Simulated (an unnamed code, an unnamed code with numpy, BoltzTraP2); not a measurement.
# Strain and the band edges of KLuSe2 (invented, CuAu-ordered zincblende type), part 2 of 2

Wanted: volume and shear deformation potentials of KLuSe2 (invented, CuAu-ordered zincblende type), with elastic constants from the same runs. The cell was relaxed beforehand at this level; its volume lies 21.1 % under that of the starting entry.

unnamed code; DFT PBEsol, scalar-relativistic, plane waves, PAW.

So far. Step 5 (Strained cell: uniform, -0.5 %): The pressure is 0.41 GPa.

**8. Strained cell: along z, +0.5 %**

A stretch along z gives the potentials and stresses for that axis.

The cell differs from the one that the last finished run ended in (a 4.322 → 4.344 Å, c 7.674 → 7.712 Å).

input.yaml

```yaml
crystal:
  lattice:
    - [4.3440003347, 0.0, 0.0]
    - [0.0, 4.3440003347, 0.0]
    - [0.0, 0.0, 7.7119574256]
  atoms:
    - { symbol: K, position: [0.0, 0.0, 0.0] }
    - { symbol: Lu, position: [0.5, 0.5, 0.5] }
    - { symbol: Se, position: [0.0, 0.5, 0.300826761] }
    - { symbol: Se, position: [0.5, 0.0, 0.699173239] }
kpoints:
  mp_grid: { grid: [6, 6, 4] }
hamiltonian:
  xc: pbesol
scf:
  occupations: { method: gaussian, width: 0.01 }
  n_extra_bands: 8
output:
  forces: true
  stress: true
  eigenvalues: true
  eigenstates: { kpoints: [[0.0, 0.0, 0.0], [0.5, 0.5, 0.0], [0.0, 0.0, 0.0]] }
  write_potential: true
  volumetric_format: npy
relax:
  adjacent_minimum: "off"
  f_tol: 0.002
  max_steps: 30
```

On the command line:

```console
dft run input.yaml --threads 2 --pin off --max-ram 5120MiB --backend cpu --events-out ev --progress --plain --runs-dir out
```

Numbers of over 12 decimals in the logs are rounded to 6 here.

Log:

```text
[...]
Crystal: 4 atoms, lattice volume = 145.527 Å³
Basis set: ecut = 420 eV, 2857 PW (Γ), exchange–correlation on 60×60×108 points (8 copies of the dense FFT grid, shifted against one another)
Bands: 41, of which v1, the nominal top of the filled ones, is band 33 counted from 1 (32 counted from 0)
Symmetry: 8 space group operations
[...]
k-point 29: bands = [... 29 lower, 3.0631, 3.7139, 3.7139, 3.7764, 7.1731, 7.1731, 8.5817, 8.7876, ... 4 higher]
--- Relaxed structure (3 steps of the walk, 3 accepted, 0 SCFs on fresh bases) ---
  F+E_penalty+E_count = -26981.52200025 eV   max|allowed force component| = 2.446e-5 eV/Å
  atoms:
    - { symbol: K, position: [0, 0.0, 0.0] }
    - { symbol: Lu, position: [0.5, 0.5, 0.5] }
    - { symbol: Se, position: [0, 0.5, 0.301247] }
    - { symbol: Se, position: [0.5, 0.0, 0.698753] }
[key lines of the parts left out:]
SCF converged after 6 iterations
Free energy (F): -26981.522000 eV
Fermi energy:    5.613023 eV
P = ⅓ Tr σ = -0.1497 GPa (-1.497 kbar)
```

The job ended after 17 s (2 threads of Intel Xeon 6975P-C (Granite Rapids), shared host; peak memory 0.55 GiB; 34 s of CPU time).

From the run's Fermi level; bands 1 to 33 are filled. Levels at the listed points:

| k1 | k2 | k3 | band 31 (eV) | band 32 (eV) | band 33 (eV) | band 34 (eV) | band 35 (eV) | band 36 (eV) |
| --- | --- | --- | --- | --- | --- | --- | --- | --- |
| 0 | 0 | 0 | -2.412 | -1.215 | -1.215 | 1.215 | 2.293 | 2.357 |
| 0.5 | 0.5 | 0 | -1.903 | -1.903 | -1.533 | 1.553 | 1.553 | 2.763 |
| 0 | 0 | 0 | -2.412 | -1.215 | -1.215 | 1.215 | 2.293 | 2.357 |

**9. Strained cell: along z, -0.5 %**

The opposite sign, so that central differences cancel the even orders.

The cell differs from the one that the last finished run ended in (c 7.712 → 7.635 Å).

input.yaml: that of step 8 with these lines changed.

```diff
@@ -4,3 +4,3 @@
     - [0.0, 4.3440003347, 0.0]
-    - [0.0, 0.0, 7.7119574256]
+    - [0.0, 0.0, 7.6352215309]
   atoms:
```

Log:

```text
[...]
Crystal: 4 atoms, lattice volume = 144.079 Å³
Basis set: ecut = 420 eV, 2833 PW (Γ), exchange–correlation on 60×60×108 points (8 copies of the dense FFT grid, shifted against one another)
Bands: 41, of which v1, the nominal top of the filled ones, is band 33 counted from 1 (32 counted from 0)
Symmetry: 8 space group operations
[...]
k-point 29: bands = [... 29 lower, 3.1296, 3.8002, 3.8002, 3.8491, 7.2456, 7.2456, 8.6558, 8.8609, ... 4 higher]
--- Relaxed structure (4 steps of the walk, 4 accepted, 0 SCFs on fresh bases) ---
  F+E_penalty+E_count = -26981.52198686 eV   max|allowed force component| = 5.603e-6 eV/Å
  atoms:
    - { symbol: K, position: [0, 0.0, 0] }
    - { symbol: Lu, position: [0.500000, 0.500000, 0.5] }
    - { symbol: Se, position: [0, 0.500000, 0.300409] }
    - { symbol: Se, position: [0.500000, 0.0, 0.699591] }
[key lines of the parts left out:]
SCF converged after 2 iterations
Free energy (F): -26981.521987 eV
Fermi energy:    5.696028 eV
P = ⅓ Tr σ = 0.1513 GPa (1.513 kbar)
```

Wall time 18 s (2 threads); peak memory 0.52 GiB.

From the run's Fermi level; bands 1 to 33 are filled. Levels at the listed points:

```csv
k1,k2,k3,band 31 (eV),band 32 (eV),band 33 (eV),band 34 (eV),band 35 (eV),band 36 (eV)
0,0,0,-2.432,-1.234,-1.234,1.234,2.286,2.386
0.5,0.5,0,-1.899,-1.899,-1.527,1.541,1.541,2.751
0,0,0,-2.432,-1.234,-1.234,1.234,2.286,2.386
```

**10. Deformation potentials**

Levels of different cells share no zero. Differences between bands need none; single edges are taken against the potential at the nuclei and a deep semicore band.

This step: DFT PBEsol, scalar-relativistic, plane waves, PAW (unnamed code with numpy post-processing).

This step gave:

```yaml
modulus_for_uniform_scaling_voigt: 26.3 GPa
conduction_volume_potential: -0.314 eV, from the deepest semicore band
valence_volume_potential: 2.04 eV, from the deepest semicore band
longitudinal_constants: 39.1, 39.1, 46.7 GPa, along x, y and z of the run's Cartesian frame, ions relaxed
effective_acoustic_potentials: 0.45, 3.43 eV, electrons and holes, as the scattering model takes them: the volume part, with a shear part where a uniaxial potential or b and d were obtained; below cubic symmetry the r.m.s. over the strain directions that were run, each counted once
bulk_modulus: 25.2 GPa
volume_deformation_potential_of_the_gap: -2.354 eV, dE_gap/dlnV
pressure_coefficient_of_the_gap: 75.4 meV/GPa
```

Central differences at +-0.005; hydro per unit volume strain; mean over a degenerate set; potential at the nuclei: smooth potential under a Gaussian of 0.2 Å, mean over atoms; neither reference gives absolute potentials. Deformation, by row:

```csv
strain,band,point,kx (Å⁻¹),ky (Å⁻¹),kz (Å⁻¹),"dE/d(strain), from the electrostatic potential at the nuclei (eV)",the same from the deepest semicore band (eV),lowest branch less the mean (eV),highest branch less the mean (eV)
hydro,conduction,Γ,0,0,0,-1.026,-0.314,-,-
hydro,conduction,M,-0.723,-0.723,0,1.713,2.425,0,0
hydro,valence,Γ,0,0,0,1.328,2.04,0,0
xx,conduction,Γ,0,0,0,-1.408,-0.238,-,-
xx,conduction,M,-0.723,-0.723,0,1.143,2.313,-1.461,1.461
xx,valence,Γ,0,0,0,0.179,1.35,-3.306,3.306
zz,conduction,Γ,0,0,0,-0.255,-0.594,-,-
zz,conduction,M,-0.723,-0.723,0,2.867,2.528,0,0
zz,valence,Γ,0,0,0,3.624,3.285,0,0
```

One per cent more volume, by uniform scaling, moves the gap of 2.45 eV by -24 meV.

**11. Summary of results**

| Quantity | Value |
| --- | --- |
| modulus for uniform scaling (Voigt) | 26.3 GPa |
| conduction volume potential | -0.314 eV, from the deepest semicore band |
| valence volume potential | 2.04 eV, from the deepest semicore band |
| longitudinal constants | 39.1, 39.1, 46.7 GPa, along x, y and z of the run's Cartesian frame, ions relaxed |
| effective acoustic potentials | 0.45, 3.43 eV, electrons and holes, as the scattering model takes them: the volume part, with a shear part where a uniaxial potential or b and d were obtained; below cubic symmetry the r.m.s. over the strain directions that were run, each counted once |
| bulk modulus | 25.2 GPa |
| volume deformation potential of the gap | -2.354 eV, dE_gap/dlnV |
| pressure coefficient of the gap | 75.4 meV/GPa |

**Reading.** The gap changes by -2.35 eV per unit of uniform volume strain, and by 75 meV per GPa of hydrostatic pressure. Uniform shrinking of the cell opens the gap. Pressure strains the axes unevenly, so the pressure coefficient follows from the strain along each axis and is not the volume potential over the bulk modulus. Differences between bands need no reference. Shifts of a single edge depend on the reference, and neither one used here is absolute. Spin–orbit coupling is left out, which can shift and split bands of the heavier elements. The structure was built on a prototype and is not known to exist; its stability against other structures was not tested. Below cubic symmetry pressure strains the axes unequally, so the pressure coefficient is built from the potentials along the axes and differs from −a/B.

[Launcher and loader lines and one remark on files are left out of these logs.]

[Logs are printed without paths, hosts, clocks, repeated set-up lines and the standing remarks that a program may print on its own settings, such as how far it seeks lower states.]

[Hosts, paths, dates, database ids (printed as entryN), source tags and the programs' standing remarks are cut or masked in the printed files.]
